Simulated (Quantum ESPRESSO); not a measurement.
# The valence band of La2AlCo2C as photoemission sees it, part 3 of 6

Wanted: projected DOS of La2AlCo2C, weighted into photoemission and X-ray emission spectra, at several levels of theory. Spin–orbit coupling is left out of the bands throughout.

Quantum ESPRESSO 7.5; DFT, PBE, plane waves, ultrasoft GBRV pseudopotentials, scalar-relativistic.

So far. Step 2 (The base run: self-consistent run): The run ends at a pressure of -1.07 GPa, with forces up to 0.45 eV/Å.

**4. Projected DOS and spectra**

projwfc.x splits the states by atom and shell, which the spectra need, since each shell has its own cross section.

File projwfc.in:

```
&projwfc
  prefix = 'pes'
  outdir = './tmp'
  filpdos = 'pes'
  ngauss = 0
  degauss = 0.00735
  DeltaE = 0.05
  Emin = -17.83
  Emax = 24.17
/
```

Run with:

```bash
$ OMP_NUM_THREADS=1 mpirun -n 4 projwfc.x -nk 4 -in projwfc.in > projwfc.out
```

The program printed:

```text
[banner, memory and clock lines left out]
Program PROJWFC v.7.5 starts

          URL

     ./tmp/pes.save/

     IMPORTANT: XC functional enforced from input :
     Exchange-correlation= PBE
                           (   1   4   3   4   0   0   0)
     Any further DFT definition will be discarded
     Please, verify this is what you really want

     G-vector sticks info

     Check: negative core charge=   -0.000017

     negative rho (up, down):  4.995E-02 4.996E-02

     Gaussian broadening (read from input): ngauss,degauss=   0    0.007350

     Calling projwave ....

  Problem Sizes
  natomwfc =           74
  nbnd     =           49
  nkstot   =          856
  npwx     =         3376
  nkb      =          117

     Atomic states used for projection
     (read from pseudopotential files):

     state #   1: atom   1 (La ), wfc  1 (l=0 m= 1)
     state #   2: atom   1 (La ), wfc  2 (l=1 m= 1)
     state #   3: atom   1 (La ), wfc  2 (l=1 m= 2)
     state #   4: atom   1 (La ), wfc  2 (l=1 m= 3)
     state #   5: atom   1 (La ), wfc  3 (l=2 m= 1)
     state #   6: atom   1 (La ), wfc  3 (l=2 m= 2)
     state #   7: atom   1 (La ), wfc  3 (l=2 m= 3)
     state #   8: atom   1 (La ), wfc  3 (l=2 m= 4)
     state #   9: atom   1 (La ), wfc  3 (l=2 m= 5)
     state #  10: atom   1 (La ), wfc  4 (l=0 m= 1)
     state #  11: atom   1 (La ), wfc  5 (l=1 m= 1)
     state #  12: atom   1 (La ), wfc  5 (l=1 m= 2)
     state #  13: atom   1 (La ), wfc  5 (l=1 m= 3)
     state #  14: atom   1 (La ), wfc  6 (l=3 m= 1)
     state #  15: atom   1 (La ), wfc  6 (l=3 m= 2)
     state #  16: atom   1 (La ), wfc  6 (l=3 m= 3)
[...]
state #  33: atom   2 (La ), wfc  5 (l=1 m= 3)
     state #  34: atom   2 (La ), wfc  6 (l=3 m= 1)
     state #  35: atom   2 (La ), wfc  6 (l=3 m= 2)
     state #  36: atom   2 (La ), wfc  6 (l=3 m= 3)
     state #  37: atom   2 (La ), wfc  6 (l=3 m= 4)
     state #  38: atom   2 (La ), wfc  6 (l=3 m= 5)
     state #  39: atom   2 (La ), wfc  6 (l=3 m= 6)
     state #  40: atom   2 (La ), wfc  6 (l=3 m= 7)
     state #  41: atom   3 (Co ), wfc  1 (l=0 m= 1)
     state #  42: atom   3 (Co ), wfc  2 (l=1 m= 1)
     state #  43: atom   3 (Co ), wfc  2 (l=1 m= 2)
     state #  44: atom   3 (Co ), wfc  2 (l=1 m= 3)
     state #  45: atom   3 (Co ), wfc  3 (l=2 m= 1)
     state #  46: atom   3 (Co ), wfc  3 (l=2 m= 2)
     state #  47: atom   3 (Co ), wfc  3 (l=2 m= 3)
     state #  48: atom   3 (Co ), wfc  3 (l=2 m= 4)
     state #  49: atom   3 (Co ), wfc  3 (l=2 m= 5)
     state #  50: atom   3 (Co ), wfc  4 (l=0 m= 1)
     state #  51: atom   3 (Co ), wfc  5 (l=1 m= 1)
     state #  52: atom   3 (Co ), wfc  5 (l=1 m= 2)
     state #  53: atom   3 (Co ), wfc  5 (l=1 m= 3)
     state #  54: atom   4 (Co ), wfc  1 (l=0 m= 1)
     state #  55: atom   4 (Co ), wfc  2 (l=1 m= 1)
     state #  56: atom   4 (Co ), wfc  2 (l=1 m= 2)
     state #  57: atom   4 (Co ), wfc  2 (l=1 m= 3)
     state #  58: atom   4 (Co ), wfc  3 (l=2 m= 1)
     state #  59: atom   4 (Co ), wfc  3 (l=2 m= 2)
     state #  60: atom   4 (Co ), wfc  3 (l=2 m= 3)
     state #  61: atom   4 (Co ), wfc  3 (l=2 m= 4)
     state #  62: atom   4 (Co ), wfc  3 (l=2 m= 5)
     state #  63: atom   4 (Co ), wfc  4 (l=0 m= 1)
     state #  64: atom   4 (Co ), wfc  5 (l=1 m= 1)
     state #  65: atom   4 (Co ), wfc  5 (l=1 m= 2)
     state #  66: atom   4 (Co ), wfc  5 (l=1 m= 3)
     state #  67: atom   5 (Al ), wfc  1 (l=0 m= 1)
     state #  68: atom   5 (Al ), wfc  2 (l=1 m= 1)
     state #  69: atom   5 (Al ), wfc  2 (l=1 m= 2)
     state #  70: atom   5 (Al ), wfc  2 (l=1 m= 3)
     state #  71: atom   6 (C  ), wfc  1 (l=0 m= 1)
     state #  72: atom   6 (C  ), wfc  2 (l=1 m= 1)
     state #  73: atom   6 (C  ), wfc  2 (l=1 m= 2)
     state #  74: atom   6 (C  ), wfc  2 (l=1 m= 3)

 k =   0.0000000000  0.0000000000  0.0000000000
==== e(   1) =   -82.65956 eV ====
     psi = 0.484*[#  41]+0.484*[#  54]+0.010*[#  10]+0.010*[#  30]+0.002*[#  71]
          +0.002*[#  67]+0.002*[#  53]+0.002*[#  66]
    |psi|^2 = 1.000
==== e(   2) =   -82.65202 eV ====
     psi = 0.481*[#  41]+0.481*[#  54]+0.012*[#  74]+0.009*[#  70]+0.004*[#  50]
          +0.004*[#  63]+0.003*[#   7]+0.003*[#  27]+0.001*[#  53]+0.001*[#  66]

    |psi|^2 = 1.000
==== e(   3) =   -46.27859 eV ====
     psi = 0.497*[#  44]+0.497*[#  57]+0.003*[#  71]
    |psi|^2 = 1.000
==== e(   4) =   -46.20594 eV ====
     psi = 0.492*[#  44]+0.492*[#  57]+0.009*[#  74]+0.003*[#  53]+0.003*[#  66]

    |psi|^2 = 1.000
==== e(   5) =   -45.84753 eV ====
     psi = 0.496*[#  43]+0.496*[#  56]+0.005*[#  69]
    |psi|^2 = 1.000
==== e(   6) =   -45.83977 eV ====
     psi = 0.499*[#  43]+0.499*[#  56]
    |psi|^2 = 1.000
==== e(   7) =   -45.76738 eV ====
     psi = 0.497*[#  42]+0.497*[#  55]+0.001*[#  11]+0.001*[#  31]
    |psi|^2 = 1.000
==== e(   8) =   -45.76006 eV ====
     psi = 0.499*[#  42]+0.499*[#  55]+0.001*[#  13]+0.001*[#  33]
    |psi|^2 = 1.000
==== e(   9) =   -20.49533 eV ====
     psi = 0.467*[#   1]+0.467*[#  21]+0.020*[#  10]+0.020*[#  30]+0.007*[#  50]
          +0.007*[#  63]+0.003*[#  67]+0.003*[#  53]+0.003*[#  66]
    |psi|^2 = 1.000
==== e(  10) =   -20.31499 eV ====
     psi = 0.454*[#   1]+0.454*[#  21]+0.034*[#  10]+0.034*[#  30]+0.011*[#  72]
          +0.003*[#   8]+0.003*[#  28]+0.002*[#  68]
    |psi|^2 = 1.000
==== e(  11) =    -4.65790 eV ====
     psi = 0.443*[#   2]+0.443*[#  22]+0.033*[#  53]+0.033*[#  66]+0.020*[#  71]
          +0.010*[#   5]+0.010*[#  25]+0.002*[#  45]+0.002*[#  58]
    |psi|^2 = 1.000
==== e(  12) =    -4.46977 eV ====
     psi = 0.462*[#   4]+0.462*[#  24]+0.032*[#  51]+0.032*[#  64]+0.005*[#   7]
          +0.005*[#  27]
    |psi|^2 = 1.000
==== e(  13) =    -4.05782 eV ====
     psi = 0.477*[#   3]+0.477*[#  23]+0.020*[#  12]+0.020*[#  32]+0.001*[#  46]
          +0.001*[#  59]+0.001*[#   6]+0.001*[#  26]
    |psi|^2 = 0.999
==== e(  14) =    -3.95950 eV ====
     psi = 0.459*[#   3]+0.459*[#  23]+0.025*[#  73]+0.024*[#  12]+0.024*[#  32]
          +0.003*[#  52]+0.003*[#  65]+0.001*[#  69]
    |psi|^2 = 1.000
==== e(  15) =    -3.90762 eV ====
     psi = 0.468*[#   4]+0.468*[#  24]+0.014*[#  13]+0.014*[#  33]+0.013*[#  70]
          +0.004*[#   7]+0.004*[#  27]+0.004*[#  53]+0.004*[#  66]+0.003*[#  74]

    |psi|^2 = 1.000
==== e(  16) =    -3.83932 eV ====
     psi = 0.440*[#   2]+0.440*[#  22]+0.026*[#  51]+0.026*[#  64]+0.017*[#  11]
          +0.017*[#  31]+0.013*[#  68]+0.007*[#  72]+0.006*[#   5]+0.006*[#  25]

    |psi|^2 = 1.000
[...]
psi = 0.484*[#  71]+0.071*[#  10]+0.071*[#  30]+0.063*[#  50]+0.063*[#  63]
[...]
+0.002*[#  67]+0.002*[#  53]+0.002*[#  66]+0.001*[#  69]
[...]
psi = 0.497*[#  44]+0.497*[#  57]+0.003*[#  71]
[...]
psi = 0.496*[#  43]+0.496*[#  56]+0.005*[#  69]
[...]
psi = 0.499*[#  43]+0.499*[#  56]
[...]
psi = 0.497*[#  42]+0.497*[#  55]+0.001*[#  11]+0.001*[#  31]
[...]
psi = 0.499*[#  42]+0.499*[#  55]
[...]
+0.001*[#  65]+0.001*[#  70]
[...]
+0.001*[#  11]+0.001*[#  31]
[...]
+0.004*[#  27]+0.001*[#   2]+0.001*[#  22]
[...]
+0.001*[#  26]+0.001*[#  46]+0.001*[#  59]
[...]
+0.002*[#  65]+0.002*[#  71]+0.001*[#  50]+0.001*[#  63]
[...]
+0.005*[#   5]+0.005*[#  25]+0.001*[#   4]+0.001*[#  24]
[...]
+0.002*[#  69]
[...]
+0.001*[#  57]
[...]
+0.002*[#  44]+0.002*[#  57]+0.001*[#  71]
[...]
+0.001*[#  25]+0.001*[#   3]+0.001*[#  23]
[...]
+0.001*[#  10]+0.001*[#  30]
[...]
+0.001*[#  66]
[...]
+0.001*[#  63]
[...]
+0.001*[#  71]
[...]
+0.001*[#  70]
[...]
+0.008*[#  29]
[...]
+0.001*[#   1]+0.001*[#   5]+0.001*[#  21]+0.001*[#  25]
[...]
+0.001*[#  28]
[...]
+0.001*[#   8]+0.001*[#  28]
[...]
+0.001*[#  25]+0.001*[#  28]
[...]
+0.001*[#   8]+0.001*[#  28]
[...]
+0.001*[#   8]+0.001*[#  28]
[...]
k =   0.2002236825  0.1369755089  0.0000000000
[...]
psi = 0.496*[#  44]+0.496*[#  57]+0.002*[#  71]+0.002*[#  74]
[...]
psi = 0.496*[#  43]+0.496*[#  56]+0.004*[#  69]
[...]
psi = 0.499*[#  43]+0.499*[#  56]
[...]
psi = 0.497*[#  42]+0.497*[#  55]
[...]
psi = 0.499*[#  42]+0.499*[#  55]
[...]
+0.003*[#  63]+0.002*[#  73]
[...]
+0.002*[#  65]+0.002*[#  67]
[...]
+0.001*[#  20]+0.001*[#  40]
[...]
+0.001*[#  30]+0.001*[#  34]
[...]
k =   0.3003355237  0.2054632633  0.0000000000
[...]
psi = 0.497*[#  43]+0.497*[#  56]+0.003*[#  69]
[...]
psi = 0.498*[#  43]+0.498*[#  56]+0.002*[#  70]
[...]
psi = 0.498*[#  42]+0.498*[#  55]
[...]
psi = 0.499*[#  42]+0.499*[#  55]
[...]
k =   0.4004473649  0.2739510177  0.0000000000
[...]
psi = 0.497*[#  43]+0.497*[#  56]+0.002*[#  69]+0.001*[#  67]
[...]
psi = 0.498*[#  43]+0.498*[#  56]+0.003*[#  70]
[...]
psi = 0.498*[#  42]+0.498*[#  55]
[...]
psi = 0.499*[#  42]+0.499*[#  55]
[...]
+0.002*[#   9]+0.002*[#  29]+0.001*[#  10]+0.001*[#  30]
[...]
+0.002*[#  26]+0.002*[#  27]+0.001*[#   8]+0.001*[#  28]
[...]
+0.001*[#  28]+0.001*[#  73]+0.001*[#  50]+0.001*[#  63]
[...]
+0.001*[#  53]+0.001*[#  66]+0.001*[#  50]+0.001*[#  63]
[...]
+0.001*[#  33]+0.001*[#  36]+0.001*[#  15]+0.001*[#  35]
[...]
+0.010*[#  6
[... cut ...]
[...]
+0.001*[#  51]+0.001*[#  64]+0.001*[#  13]+0.001*[#  33]
[...]
+0.003*[#  52]+0.003*[#  65]+0.002*[#  15]+0.002*[#  35]
[...]
+0.001*[#   4]+0.001*[#  24]+0.001*[#  74]
[...]
+0.002*[#  12]+0.002*[#  32]
[...]
+0.034*[#  26]+0.022*[#  46]+0.022*[#  59]
[...]
+0.001*[#  16]+0.001*[#  36]
[...]
+0.005*[#  33]+0.003*[#  14]+0.003*[#  34]
[...]
+0.011*[#  38]+0.006*[#  69]
[...]
+0.018*[#  38]+0.001*[#   6]+0.001*[#  26]
[...]
+0.001*[#   6]+0.001*[#  26]
[...]
k =  -1.3014539360 -0.0000000000 -0.0460761143
[...]
+0.001*[#  69]+0.001*[#  71]
[...]
+0.008*[#  70]+0.005*[#  50]+0.005*[#  63]
[...]
psi = 0.497*[#  44]+0.497*[#  57]+0.003*[#  71]
[...]
psi = 0.496*[#  43]+0.496*[#  56]+0.006*[#  69]
[...]
psi = 0.499*[#  43]+0.499*[#  56]
[...]
psi = 0.497*[#  42]+0.497*[#  55]+0.001*[#  10]+0.001*[#  30]
[...]
psi = 0.499*[#  42]+0.499*[#  55]
[...]
+0.002*[#  32]+0.002*[#   8]+0.002*[#  28]
[...]
+0.001*[#   8]+0.001*[#  28]
[...]
psi = 0.480*[#   4]+0.480*[#  24]+0.018*[#  13]+0.018*[#  33]
[...]
+0.002*[#  60]
[...]
+0.001*[#  57]
[...]
+0.001*[#  44]+0.001*[#  57]
[...]
+0.001*[#  29]
[...]
+0.002*[#   3]+0.002*[#  23]
[...]
+0.001*[#  67]
[...]
+0.002*[#  62]
[...]
|psi|^2 = 0.994
==== e(  25) =    10.37976 eV ====
     psi = 0.261*[#  45]+0.261*[#  58]+0.112*[#  48]+0.112*[#  61]+0.038*[#   5]
[...]
+0.001*[#   1]+0.001*[#  21]+0.001*[#  10]+0.001*[#  30]
    |psi|^2 = 0.995
==== e(  26) =    10.63607 eV ====
     psi = 0.383*[#  46]+0.383*[#  59]+0.045*[#   6]+0.045*[#  26]+0.024*[#  47]
[...]
+0.002*[#  39]
    |psi|^2 = 0.983
==== e(  27) =    10.73073 eV ====
     psi = 0.387*[#  46]+0.387*[#  59]+0.087*[#   9]+0.087*[#  29]+0.015*[#  47]
[...]
|psi|^2 = 0.994
==== e(  28) =    10.82595 eV ====
     psi = 0.207*[#  49]+0.207*[#  62]+0.162*[#  45]+0.162*[#  58]+0.030*[#  13]
[...]
+0.001*[#  66]
    |psi|^2 = 0.995
==== e(  29) =    10.97450 eV ====
     psi = 0.212*[#  73]+0.160*[#  69]+0.123*[#  49]+0.123*[#  62]+0.086*[#  52]
[...]
+0.002*[#  32]+0.001*[#   8]+0.001*[#  28]
    |psi|^2 = 0.997
==== e(  30) =    10.99401 eV ====
     psi = 0.257*[#  49]+0.257*[#  62]+0.153*[#  45]+0.153*[#  58]+0.027*[#  13]
[...]
+0.003*[#  70]+0.002*[#  20]+0.002*[#  40]+0.002*[#  18]+0.002*[#  38]
          +0.002*[#  52]+0.002*[#  65]+0.002*[#   9]+0.002*[#  29]+0.001*[#  16]
          +0.001*[#  36]+0.001*[#  48]+0.001*[#  61]
    |psi|^2 = 0.995
==== e(  31) =    11.10054 eV ====
     psi = 0.441*[#  47]+0.441*[#  60]+0.017*[#  46]+0.017*[#  59]+0.009*[#  51]
          +0.009*[#  64]+0.008*[#  45]+0.008*[#  58]+0.007*[#  20]+0.007*[#  40]
          +0.006*[#   7]+0.006*[#  27]+0.003*[#  49]+0.003*[#  62]+0.003*[#  13]
          +0.003*[#  33]
    |psi|^2 = 0.993
==== e(  32) =    12.48311 eV ====
     psi = 0.163*[#   8]+0.163*[#  28]+0.107*[#  72]+0.065*[#  45]+0.065*[#  58]
          +0.060*[#  47]+0.060*[#  60]+0.036*[#  68]+0.030*[#   5]+0.030*[#  25]
          +0.024*[#  17]+0.024*[#  37]+0.017*[#  14]+0.017*[#  34]+0.017*[#  71]
          +0.009*[#  48]+0.009*[#  61]+0.009*[#  10]+0.009*[#  30]+0.006*[#  46]
          +0.006*[#  59]+0.006*[#  49]+0.006*[#  62]+0.006*[#  53]+0.006*[#  66]
          +0.005*[#   6]+0.005*[#  26]+0.005*[#  50]+0.005*[#  63]+0
```

The job ended after 24 s (4 MPI ranks of Arm Neoverse V1, shared host).

This step gave:

* zero of energy: Fermi level
* share of occupied states in no projected shell: 0.003 of the occupied states in the window
* DOS at the Fermi level: 3.929 states/eV/cell

The DOS has structure finer than the step of the table below, so its rows give means over 1 eV, whole bins alone (the curve runs from -18.7 to 2.33 eV). Peaks (eV: height): total -16.2: 13.5, -10.1: 7.76, -1.4: 14.7, 0.4: 10.1; Co 3d -3.7: 2.53, -1.3: 11.9, 0.4: 3.43; La 5d -3.7: 0.944, -1.7: 1.78, 0.4: 3.50, 1.9: 2; C 2p -4.2: 1.67, -3.6: 2.62, 0.4: 0.704; Co 4p -16.8: 0.497, -10.1: 0.798, -0.8: 0.876, 0.4: 0.814.

DOS against E, zero at the Fermi level; means over each step; 7 of 13 lines; values in states/eV/cell:

```csv
E (eV),total,Co 3d,La 5d,C 2p,Co 4p,Al 3p,La 6p
-18,0,0,0,0,0,0,0
-17,4.61,0.00678,0.0428,0.0447,0.189,0.0484,0.0706
-16,7.39,0.0109,0.0530,0.0557,0.118,0.0295,0.197
-15,0,0,0,0,0,0,0
-14,0,0,0,0,0,0,0
-13,0,0,0,0,0,0,0
-12,0,0,0,0,0,0,0
-11,0.00246,1.6e-4,8.3e-5,0,1.5e-4,5.2e-6,2.0e-4
-10,2.00,0.134,0.159,2.3e-4,0.202,0.00772,0.298
-9,0,0,0,0,0,0,0
-8,0,0,0,0,0,0,0
-7,0.00867,4.6e-4,8.5e-4,8.2e-4,6.0e-4,2.0e-5,0.00218
-6,1.45,0.0904,0.146,0.106,0.193,0.0287,0.262
-5,0.946,0.157,0.100,0.128,0.165,0.0369,0.0794
-4,4.06,1.32,0.453,1.44,0.212,0.102,0.123
-3,3.50,1.47,0.378,0.624,0.167,0.387,0.174
-2,8.40,5.28,1.15,0.186,0.393,0.628,0.294
-1,8.98,6.40,0.839,0.237,0.625,0.246,0.246
0,5.10,1.91,1.55,0.286,0.485,0.326,0.236
1,4.58,1.05,1.85,0.226,0.366,0.177,0.274
```

Simulated valence spectra by photon energy, shown to 13 eV, since a deeper line would dwarf them at some energies; the 100 % can be that line's tail at the edge; this run's widths, added to any smearing of the DOS itself: Gaussian 0.35 eV, Lorentzian 0.1 eV plus 0.03 an eV of depth. Intensity against binding energy, zero at the Fermi level; values in % of the maximum within 13 eV:

```csv
binding energy (eV),21.2 eV,100 eV,1486.7 eV,2984.3 eV,5414.7 eV
-1.0,0.967,0.653,0.839,1.10,1.53
-0.5,2.07,1.27,1.63,2.04,2.62
0.0,20.6,8.90,13.3,16.9,20.2
0.5,38.9,22.2,28.3,33.4,38.4
1.0,63.6,62.0,62.2,61.9,61.1
1.5,99.3,94.9,97.1,98.6,99.3
2.0,61.5,46.4,52.1,57.7,64.1
2.5,44.5,31.0,36.2,42.2,50.7
3.0,33.5,15.5,18.3,22.0,27.6
3.5,62.4,19.4,22.9,27.8,34.6
4.0,45.7,13.5,16.5,21.0,27.6
4.5,22.9,6.58,9.11,12.8,18.5
5.0,8.77,2.60,5.23,8.60,13.7
5.5,8.91,2.14,6.08,11.3,19.4
6.0,8.92,1.84,6.96,13.9,25.3
6.5,3.76,0.812,2.99,6.12,11.4
7.0,1.03,0.327,1.01,2.10,4.05
7.5,0.649,0.244,0.784,1.71,3.40
8.0,0.547,0.220,0.774,1.74,3.51
8.5,0.583,0.237,0.880,1.98,3.99
9.0,0.881,0.343,1.22,2.63,5.12
9.5,2.73,0.979,2.91,5.53,9.78
10.0,11.6,4.12,10.9,18.9,30.8
10.5,4.54,1.72,4.94,9.26,16.3
11.0,1.01,0.412,1.85,4.27,8.66
11.5,-,0.213,1.55,4.04,8.73
12.0,-,0.156,1.68,4.62,10.2
12.5,-,0.136,2.02,5.70,12.8
```

Maxima picked by a test of local sharpness, so broad peaks and shoulders can be missing; peaks within 0.45 eV of a curve's cut are left out. Valence peaks, by row:

```csv
photon energy (eV),binding energy (eV),height (% of the maximum within 13 eV),main shell,its share (%)
21.2,10.05,12.13,C 2s,44
21.2,3.645,66.82,C 2p,57.61
21.2,1.495,100,Co 3d,54.54
100,16.3,4.912,La 5p,92.98
100,10.1,4.344,C 2s,57.16
100,3.595,20.22,Co 3d,87.16
100,1.345,100,Co 3d,97.3
1487,16.3,174.6,La 5p,99.09
1487,10.1,11.42,C 2s,48.92
1487,5.945,7.046,Al 3s,26.62
1487,3.595,24.16,Co 3d,61.48
1487,1.395,100,Co 3d,81.92
2984,16.3,513.3,La 5p,99.39
2984,10.1,19.84,C 2s,42.91
2984,5.945,14.05,Al 3s,27.83
2984,3.645,29.52,Co 3d,41.17
2984,1.445,100,Co 3d,66.61
5415,16.3,1165,La 5p,99.53
5415,10.1,32.43,C 2s,36.54
5415,5.995,25.53,Co 4s,28.04
5415,3.645,36.95,La 5d,42.47
5415,1.495,100,Co 3d,48.75
```

The intensity has structure finer than the step of the table below, so its rows give means over 1 eV, whole bins alone (the curve runs from -18.7 to 1.43 eV). Peaks (eV: height): Co L-alpha -1.4: 99.9; Al K-beta -2.4: 99.6; Al K-beta, E along x -2.5: 119; Al K-beta, E along y -2.8: 90.0; Al K-beta, E along z -2.3: 117, -0.4: 58.3.

Shapes are the site's partial DOS without matrix elements, which overweights lines from ligand s bands. Table of intensity by emission energy less the core level's binding energy, zero at the Fermi level; means over each step; 7 of 10 lines; values in % of the unpolarised maximum:

```csv
emission energy less the core level's binding energy (eV),Co L-alpha,Al K-beta,"Al K-beta, E along x","Al K-beta, E along y","Al K-beta, E along z","Al L2,3",C K
-18,0.0810,0.947,0.664,1.04,1.13,0.111,0.283
-17,0.146,4.26,2.66,4.85,5.28,0.782,2.08
-16,0.181,3.79,2.54,3.88,4.95,0.698,2.45
-15,0.126,0.930,0.752,0.886,1.15,0.127,0.354
-14,0.132,0.410,0.360,0.403,0.467,0.0863,0.138
-13,0.162,0.310,0.313,0.297,0.317,0.0944,0.101
-12,0.225,0.314,0.368,0.287,0.285,0.124,0.0974
-11,0.492,0.482,0.715,0.382,0.346,0.252,0.112
-10,1.29,1.00,1.81,0.657,0.540,0.726,0.149
-9,0.555,0.598,0.876,0.487,0.429,0.432,0.199
-8,0.557,0.729,1.05,0.605,0.524,0.903,0.327
-7,0.907,1.36,2.41,0.915,0.756,6.03,0.988
-6,2.19,4.72,11.1,1.71,1.30,76.0,5.93
-5,4.82,7.78,15.7,4.96,2.67,48.6,11.3
-4,15.6,16.6,19.4,18.2,12.2,24.3,68.0
-3,24.8,53.7,56.8,68.0,36.4,3.85,37.3
-2,62.7,72.0,75.4,54.7,86.0,4.26,11.3
-1,68.9,37.3,33.8,38.9,38.8,4.00,12.9
0,14.8,22.6,12.4,19.9,33.3,0.496,3.94
```

[end of part 3 of 6]

[Logs are printed without paths, hosts, clocks, repeated set-up lines and the standing remarks that a program may print on its own settings, such as how far it seeks lower states.]

[Hosts, paths, dates, database ids (printed as entryN), source tags and the programs' standing remarks are cut or masked in the printed files.]

[Maps of the electrostatic potential energy from the unnamed code leave out the sawtooth potential of an applied field or a dipole correction, so their vacuum need not be flat; work functions include it.]

[Peak lists hold at most the 14 tallest peaks of each spectrum; further lines can be left out.]
